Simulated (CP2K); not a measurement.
## Inner-shell spectrum of tetramethylsilane

Wanted: line positions and strengths at the C K edge of tetramethylsilane.

Method: linear-response TDDFT with core-valence separation, all-electron GAPW, in CP2K 2026.2.

## Step 1: The starting structure

Bond lengths: C1–Si2 1.875 Å, Si2–C3 1.875 Å, Si2–C4 1.875 Å, Si2–C5 1.875 Å, C1–H6 1.094 Å, C1–H7 1.094 Å, C1–H8 1.094 Å, C3–H9 1.094 Å, C3–H10 1.094 Å, C3–H11 1.094 Å, C4–H12 1.094 Å, C4–H13 1.094 Å, C4–H14 1.094 Å, C5–H15 1.094 Å. Angles: C1–Si2–C3 109.5°, C1–Si2–C4 109.5°, C1–Si2–C5 109.5°, C3–Si2–C4 109.5°, C3–Si2–C5 109.5°, C4–Si2–C5 109.5°, Si2–C1–H6 110.7°, Si2–C1–H7 110.7°, Si2–C1–H8 110.7°, H6–C1–H7 108.2°, H6–C1–H8 108.2°, H7–C1–H8 108.2°, Si2–C3–H9 110.7°, Si2–C3–H10 110.7°.

## Step 2: Relaxing the start structure

The start structure is a rough guess, built from the bonding pattern.

The input, run.inp:

```
&GLOBAL
  PROJECT mol
  RUN_TYPE GEO_OPT
  PRINT_LEVEL LOW
  PREFERRED_DIAG_LIBRARY SCALAPACK
&END GLOBAL
&MOTION
  &GEO_OPT
    OPTIMIZER BFGS
    MAX_ITER 60
    MAX_FORCE 6.0E-4
    MAX_DR 6.0E-3
    RMS_DR 3.0E-3
  &END GEO_OPT
&END MOTION
&FORCE_EVAL
  &DFT
    BASIS_SET_FILE_NAME BASIS_MOLOPT_UZH
    POTENTIAL_FILE_NAME POTENTIAL_UZH
    CHARGE 0
    &MGRID
      CUTOFF 320
      REL_CUTOFF 40
    &END MGRID
    &SCF
      EPS_SCF 1.0E-6
      MAX_SCF 60
    &END SCF
    &XC
      &XC_FUNCTIONAL PBE
      &END XC_FUNCTIONAL
    &END XC
  &END DFT
  &SUBSYS
    &CELL
      ABC 12 12 12
      PERIODIC XYZ
    &END CELL
    &TOPOLOGY
      &CENTER_COORDINATES
      &END CENTER_COORDINATES
    &END TOPOLOGY
    &COORD
      C    -0.401300   -1.191600   -1.391200
      Si   -0.000000    0.000000    0.000000
      C     0.008000    1.754300   -0.662400
      C    -1.295100   -0.153400    1.347500
      C     1.688300   -0.409300    0.706100
      H    -1.384000   -0.970300   -1.818200
      H    -0.411200   -2.222900   -1.026000
      H     0.343200   -1.118400   -2.189600
      H     0.240400    2.467200    0.134300
      H    -0.969300    2.014300   -1.079900
      H     0.757800    1.866200   -1.451200
      H    -2.289400    0.081500    0.956400
      H    -1.316700   -1.171100    1.748700
      H    -1.079700    0.534400    2.170600
      H     1.705800   -1.430200    1.098800
      H     2.460200   -0.325800   -0.064800
      H     1.942800    0.275200    1.520700
    &END COORD
    &KIND C
      BASIS_SET TZV2P-MOLOPT-PBE-GTH-q4
      POTENTIAL GTH-PBE-q4
    &END KIND
    &KIND Si
      BASIS_SET TZV2P-MOLOPT-PBE-GTH-q4
      POTENTIAL GTH-PBE-q4
    &END KIND
    &KIND H
      BASIS_SET TZV2P-MOLOPT-PBE-GTH-q1
      POTENTIAL GTH-PBE-q1
    &END KIND
  &END SUBSYS
&END FORCE_EVAL
```

The run is started by

```
$ OMP_NUM_THREADS=4 cp2k.psmp -i run.inp -o run.out
```

Numbers of over 12 decimals in the logs are rounded to 6 here.

What it wrote:

```text
 [... set-up and first SCF ...]
    12 DIIS/Diag.  0.38E-06    1.4     0.00000049       -33.8639094229 -5.68E-13
  *** SCF run converged in    12 steps ***
  Electronic density on regular grids:        -32.0000000001       -0.0000000001
  Core density on regular grids:               31.9999999971       -0.0000000029
  Total charge density on r-space grids:       -0.0000000030
  Total charge density g-space grids:          -0.0000000030
  Overlap energy of the core charge distribution:               3.46187e-06
[...]
Total charge density on r-space grids:       -0.0000000030
  Total charge density g-space grids:          -0.0000000030
  Overlap energy of the core charge distribution:               2.92724e-06
  Self energy of the core charge distribution:                -80.460901
  Core Hamiltonian energy:                                     24.953089
  Hartree energy:                                              34.178378
  Exchange-correlation energy:                                -12.534972
  Total energy:                                               -33.864404
 ENERGY| Total FORCE_EVAL ( QS ) energy [hartree]            -33.864404
```

The job ended after 78 s (4 threads of Intel Xeon 6975P-C (Granite Rapids), shared host; peak memory 1 GiB; 3.3 min of CPU time).

The optimisation converged. Bond lengths (Å): C1–Si2 1.882, Si2–C3 1.882, Si2–C4 1.882, Si2–C5 1.882, C–H 1.100.

## Step 3: C K edge, PBEh(45%), aug-pc-1

One atom of each bonding pattern is excited: C1 (bonded to Si and 3 H), counted 4 times.

The input, run.inp:

```
&GLOBAL
  PROJECT mol
  RUN_TYPE ENERGY
  PRINT_LEVEL LOW
  PREFERRED_DIAG_LIBRARY SCALAPACK
&END GLOBAL
&FORCE_EVAL
  &DFT
    BASIS_SET_FILE_NAME EMSL_BASIS_SETS
    POTENTIAL_FILE_NAME POTENTIAL
    AUTO_BASIS RI_XAS MEDIUM
    CHARGE 0
    &MGRID
      CUTOFF 300
      REL_CUTOFF 50
      NGRIDS 5
    &END MGRID
    &QS
      METHOD GAPW
    &END QS
    &POISSON
      PERIODIC NONE
      PSOLVER WAVELET
    &END POISSON
    &SCF
      SCF_GUESS ATOMIC
      EPS_SCF 1.0E-07
      MAX_SCF 60
    &END SCF
    &XC
      &XC_FUNCTIONAL
        &HYB_GGA_XC_PBEH
          _BETA 0.45
        &END HYB_GGA_XC_PBEH
      &END XC_FUNCTIONAL
      &HF
        FRACTION 0.45
        &MEMORY
          MAX_MEMORY 6000
        &END MEMORY
      &END HF
    &END XC
    &XAS_TDP
      &DONOR_STATES
        DEFINE_EXCITED BY_INDEX
        ATOM_LIST 1
        STATE_TYPES 1s
        N_SEARCH 9
        LOCALIZE
      &END DONOR_STATES
      TAMM_DANCOFF T
      N_EXCITED 30
      GRID C 150 200
      &KERNEL
        RI_REGION 3
        &XC_FUNCTIONAL
          &HYB_GGA_XC_PBEH
            _BETA 0.45
          &END HYB_GGA_XC_PBEH
        &END XC_FUNCTIONAL
        &EXACT_EXCHANGE
          FRACTION 0.45
        &END EXACT_EXCHANGE
      &END KERNEL
    &END XAS_TDP
    &LOCALIZE
    &END LOCALIZE
  &END DFT
  &SUBSYS
    &CELL
      ABC 13 13 13
      PERIODIC NONE
    &END CELL
    &TOPOLOGY
      &CENTER_COORDINATES
      &END CENTER_COORDINATES
    &END TOPOLOGY
    &COORD
      C    -0.403512   -1.194600   -1.395982
      Si    0.000077    0.000239    0.000290
      C     0.008838    1.760712   -0.665387
      C    -1.299185   -0.154763    1.353126
      C     1.694457   -0.410813    0.708722
      H    -1.390288   -0.982020   -1.833717
      H    -0.416254   -2.235882   -1.040597
      H     0.338905   -1.130313   -2.205494
      H     0.241300    2.487679    0.127072
      H    -0.969712    2.033356   -1.088246
      H     0.759424    1.884940   -1.460135
      H    -2.304282    0.079024    0.971209
      H    -1.330309   -1.174970    1.763879
      H    -1.093794    0.532601    2.187289
      H     1.723651   -1.436141    1.106764
      H     2.479171   -0.330492   -0.058289
      H     1.961515    0.271440    1.529496
    &END COORD
    &KIND C
      BASIS_SET aug-pc-1
      POTENTIAL ALL
    &END KIND
    &KIND Si
      BASIS_SET aug-pc-1
      POTENTIAL ALL
    &END KIND
    &KIND H
      BASIS_SET aug-pc-1
      POTENTIAL ALL
    &END KIND
  &END SUBSYS
&END FORCE_EVAL
```

What it wrote:

```text
[banner, memory and clock lines left out]
 [... set-up lines ...]
 [... banner ...]
 TOTAL NUMBERS AND MAXIMUM NUMBERS
  Total number of            - Atomic kinds:                                   3
                             - Atoms:                                         17
                             - Shell sets:                                   100
                             - Shells:                                       107
                             - Primitive Cartesian functions:                167
                             - Cartesian basis functions:                    237
                             - Spherical basis functions:                    227
  Maximum angular momentum of the orbital basis functions:                     2
 SCF PARAMETERS         Density guess:                                    ATOMIC
                        max_scf:                                              60
                        max_scf_history:                                       0
                        max_diis:                                              4
                        eps_scf:                                        1.00E-07
                        eps_scf_history:                                0.00E+00
                        eps_diis:                                       1.00E-01
                        eps_eigval:                                     1.00E-05
                        level_shift [a.u.]:                             0.000000
                        Mixing method:                           DIRECT_P_MIXING
                        No outer SCF
 Extrapolation method: initial_guess
 Number of electrons:                                                         50
 Number of occupied orbitals:                                                 25
 Number of molecular orbitals:                                                25
 Number of orbital functions:                                                227
 Number of independent orbital functions:                                    227
 SCF WAVEFUNCTION OPTIMIZATION
  Step     Update method      Time    Convergence         Total energy    Change
     1 P_Mix/Diag. 0.40E+00   16.0     3.58997474      -449.8292261799 -4.50E+02
     2 P_Mix/Diag. 0.40E+00    3.4     2.30306533      -449.2561005373  5.73E-01
     3 P_Mix/Diag. 0.40E+00    3.5     1.52157321      -449.0326205976  2.23E-01
     4 P_Mix/Diag. 0.40E+00    3.5     1.04455300      -448.9480219450  8.46E-02
     5 P_Mix/Diag. 0.40E+00    3.6     0.72680048      -448.9157384570  3.23E-02
     6 P_Mix/Diag. 0.40E+00    3.4     0.50542222      -448.9031981639  1.25E-02
     7 P_Mix/Diag. 0.40E+00    3.4     0.34925968      -448.8982037956  4.99E-03
     8 P_Mix/Diag. 0.40E+00    3.5     0.23943623      -448.8961483207  2.06E-03
     9 P_Mix/Diag. 0.40E+00    3.3     0.16288053      -448.8952670221  8.81E-04
    10 P_Mix/Diag. 0.40E+00    3.2     0.11000007      -448.8948706871  3.96E-04
    11 P_Mix/Diag. 0.40E+00    3.2     0.07381291      -448.8946830653  1.88E-04
    12 DIIS/Diag.  0.21E-03    3.5     0.05787053      -448.8945896507  9.34E-05
    13 DIIS/Diag.  0.31E-05    3.7     0.00006374      -448.8944798277  1.10E-04
    14 DIIS/Diag.  0.11E-05    3.8     0.00001706      -448.8944798277 -5.34E-11
    15 DIIS/Diag.  0.62E-06    3.7     0.00001731      -448.8944798277 -3.07E-12
    16 DIIS/Diag.  0.81E-07    3.3     0.00000085      -448.8944798277 -2.05E-12
    17 DIIS/Diag.  0.15E-07    3.5     0.00000007      -448.8944798277 -2.84E-13
  *** SCF run converged in    17 steps ***
  Electronic density on regular grids:        -36.7527611491       13.2472388509
  Core density on regular grids:               50.0000000000       -0.0000000000
  Hard and soft densities (Lebedev):         -307.1707942272     -293.9235559059
  Total Rho_soft + Rho1_hard - Rho1_soft      -49.9999994704
  Total charge density (r-space):               0.0000005296
  Total Rho_soft + Rho0_soft (g-space):         0.0000000955
  Overlap energy of the core charge distribution:               8.09216e-06
  Self energy of the core charge distribution:               -259.037081
  Core Hamiltonian energy:                                   -185.175284
  Hartree energy:                                              85.761193
  Exchange-correlation energy:                                 -9.591868
  Hartree-Fock Exchange energy:                               -20.416173
  GAPW| Exc from hard and soft atomic rho1:                   -16.873230
  GAPW| local Eh = 1 center integrals:                        -43.562045
  Total energy:                                              -448.894480
  !===========================================================================!
  !                              XAS TDP                                      !
  !    Starting TDDFPT driven X-rays absorption spectroscopy calculations     !
  !===========================================================================!
  # Create and initialize the XAS_TDP environment
 LOCALIZE| The spread relative to a set of orbitals is computed
 LOCALIZE| Orbitals to be localized: Those with index between          1 and        9
 LOCALIZE| Spread defined by the Berry phase operator
 LOCALIZE| Optimal unitary transformation generated by Jacobi algorithm
  XAS_TDP| Reference calculation: Restricted Closed-Shell Kohn-Sham
  XAS_TDP| Tamm-Dancoff Approximation (TDA): On
  XAS_TDP| Transition Dipole Representation: VELOCITY
  XAS_TDP| EPS_PGF_XAS: 1.0E-05 (= EPS_PGF_ORB)
  XAS_TDP| EPS_FILTER: 1.0E-10
  XAS_TDP| Radial Grid(s) Info: Kind,  na,  nr
                                   C, 150, 200
  XAS_TDP| RI Region's Radius:  3.00 Ang
  XAS_TDP| XC Kernel Functional(s) used for the kernel:
 [... set-up lines ...]
  XAS_TDP| Exact Exchange Kernel: Yes
  EXACT_EXCHANGE| Scale: 0.450
  EXACT_EXCHANGE| Potential : Coulomb
  EXACT_EXCHANGE| EPS_SCREENING: 1.0E-08
  XAS_TDP| Overlap matrix occupation:  1.00
  # Localizing core orbitals for better identification
    Spread Functional     sum_in -w_i ln(|z_in|^2)    sum_in w_i(1-|z_in|^2)
                          sum_in w_i(1-|z_in|^2)/n
    Initial Spread (Berry) :                13.5787723103       12.9582328191
                                             1.4398036466
    Localization by iterative Jacobi rotation
    Localization  for spin   1 converged in   4455 iterations
    Spread Functional     sum_in -w_i ln(|z_in|^2)    sum_in w_i(1-|z_in|^2)
                          sum_in w_i(1-|z_in|^2)/n
    Total Spread (Berry) :                   1.5882758782        1.5840504951
                                             0.1760056106
  # Diagonalize localized MOs wrt the KS matrix in the subspace of each excited
    atom for better donor state identification.
  # Assign the relevant subset of the    9  lowest energy MOs to excited atoms
                    Associated    Associated        Distance to   MO spread (Ang^2)
  Spin  MO index    atom index     atom kind    MO center (Ang)   -w_i ln(|z_ij|^2)
     1         5             1             C          4.246E-05           2.773E-02
  # Integrating the xc kernel on the atomic grids ...
      Excited atom, natoms in RI_REGION:
                 1                    5
  # Computing the RI 3-center Coulomb integrals ...
  # Computing the RI 3-center Exchange integrals for batch    1(/   1) of 1 atoms of kind: C
  # Start of calculations for donor state of type 1s for atom   1 of kind C
    The following localized MO(s) have been associated with the donor state(s)
    based on the overlap with the components of a minimal STO basis:
                                             Spin   MO index     overlap(sum)
                                                1          5          0.99154
    The next best overlap for spin 1 is 0.00000 for MO with index    1
    Mulliken population analysis retricted to the associated MO(s) yields:
                                                  Spin  MO index     charge
                                                     1         5      0.991
    Calculations done:
    First singlet XAS excitation energy (eV):                282.831010
  !===========================================================================!
  !     End of TDDFPT driven X-rays absorption spectroscopy calculations      !
  !===========================================================================!
 ENERGY| Total FORCE_EVAL ( QS ) energy [hartree]           -448.894480
```

It took 79 s on 4 threads; peak memory 2.7 GiB.

227 basis functions. The leading line of an atom is its first one with 35 % of the strongest within 2.5 eV of its lowest line over the strength cut. The first lines with a strength over 0.0015, states within 0.01 eV together:

```tsv
atom	energy (eV)	states	strength, one atom
C1 (bonded to Si and 3 H), 4 alike	282.83	1	0.0028
	283.63	2	0.0343
	283.94	1	0.0016
	284.30	2	0.0058
	284.56	1	0.0021
	285.31	2	0.0078
	285.38	1	0.0114
```

On this uncorrected scale the thresholds (GW2X ionisation energy less its shift, from the run below) lie at C1 284.8 eV; lines above them are discretised continuum.

Broadened with Gaussians of full width 0.5 eV, alike atoms added (oscillator strength per eV; rows of zeros left out):

```tsv
E (eV)	sum
282.25	0.001
282.50	0.006
282.75	0.020
283.00	0.019
283.25	0.054
283.50	0.212
283.75	0.231
284.00	0.088
284.25	0.057
284.50	0.047
284.75	0.027
285.00	0.049
285.25	0.167
285.50	0.255
285.75	0.254
286.00	0.154
286.25	0.084
286.50	0.050
286.75	0.030
```

## Step 4: GW2X correction, C K edge

Changed: GW2X switched on. The orbitals of the earlier run with this functional and basis are copied in, so most of the SCF is skipped.

run.inp: that of step 3 with these lines changed.

```diff
@@ -25,3 +25,3 @@
     &SCF
-      SCF_GUESS ATOMIC
+      SCF_GUESS RESTART
       EPS_SCF 1.0E-07
@@ -64,2 +64,4 @@
       &END KERNEL
+      &GW2X
+      &END GW2X
     &END XAS_TDP
```

What it wrote:

```text
 [... SCF ...]
 Total energy:                                              -448.894480
 [...]
  # Start of calculations for donor state of type 1s for atom   1 of kind C
    The following localized MO(s) have been associated with the donor state(s)
    based on the overlap with the components of a minimal STO basis:
                                             Spin   MO index     overlap(sum)
                                                1          5          0.99154
    The next best overlap for spin 1 is 0.00000 for MO with index    1
    Mulliken population analysis retricted to the associated MO(s) yields:
                                                  Spin  MO index     charge
                                                     1         5      0.991
    - GW2X correction for donor MO with spin  1 and MO index    5:
                             iteration                convergence (eV)
                                     1                       11.580227
                                     2                        1.632839
                                     3                        0.014897
                                     4                        0.000001
      Final GW2X shift for this donor MO (eV):   5.812999
    Calculations done:
    First singlet XAS excitation energy (eV):                288.644008
    Ionization potentials for XPS (GW2X):                    290.622686
  !===========================================================================!
  !     End of TDDFPT driven X-rays absorption spectroscopy calculations      !
  !===========================================================================!
 ENERGY| Total FORCE_EVAL ( QS ) energy [hartree]           -447.382482
```

Wall time 29 s (4 threads); peak memory 2.8 GiB.

The closing ENERGY line (-447.382 Ha) differs from the SCF total energy (-448.894 Ha); it is printed after the GW2X step and isn't used here.

Against PBEh(45%) in aug-pc-1, the leading line moves by +5.82 eV, to 289.45 eV.

```tsv
atom	GW2X shift (eV)	core ionisation energy (eV)	leading line (eV)	term value (eV)
C1	5.81	290.62	289.45	1.17
```

## Step 5: Another functional, C K edge

Changed: functional from PBEh(45%) to PBE0.

run.inp: that of step 3 with these lines changed.

```diff
@@ -32,3 +32,2 @@
         &HYB_GGA_XC_PBEH
-          _BETA 0.45
         &END HYB_GGA_XC_PBEH
@@ -36,3 +35,3 @@
       &HF
-        FRACTION 0.45
+        FRACTION 0.25
         &MEMORY
@@ -57,3 +56,2 @@
           &HYB_GGA_XC_PBEH
-            _BETA 0.45
           &END HYB_GGA_XC_PBEH
@@ -61,3 +59,3 @@
         &EXACT_EXCHANGE
-          FRACTION 0.45
+          FRACTION 0.25
         &END EXACT_EXCHANGE
```

What it wrote:

```text
 [... SCF ...]
 Total energy:                                              -448.839056
 [...]
  # Start of calculations for donor state of type 1s for atom   1 of kind C
    The following localized MO(s) have been associated with the donor state(s)
    based on the overlap with the components of a minimal STO basis:
                                             Spin   MO index     overlap(sum)
                                                1          5          0.99018
    The next best overlap for spin 1 is 0.00000 for MO with index    1
    Mulliken population analysis retricted to the associated MO(s) yields:
                                                  Spin  MO index     charge
                                                     1         5      0.990
    Calculations done:
    First singlet XAS excitation energy (eV):                276.274114
  !===========================================================================!
  !     End of TDDFPT driven X-rays absorption spectroscopy calculations      !
  !===========================================================================!
 ENERGY| Total FORCE_EVAL ( QS ) energy [hartree]           -448.839056
```

Run time: 82 s. Hardware: 4 threads; peak memory 2.7 GiB; 4 min of CPU time.

For C1 the rule picks another line of the list in the two runs, so no shift is given.

[end of part 1 of 2]

[Banner, clock and machine lines of the logs are left out without a mark of their own.]

[Logs are printed without paths, hosts, clocks, repeated set-up lines and the standing remarks that a program may print on its own settings, such as how far it seeks lower states.]

[Hosts, paths, dates, database ids (printed as entryN), source tags and the programs' standing remarks are cut or masked in the printed files.]
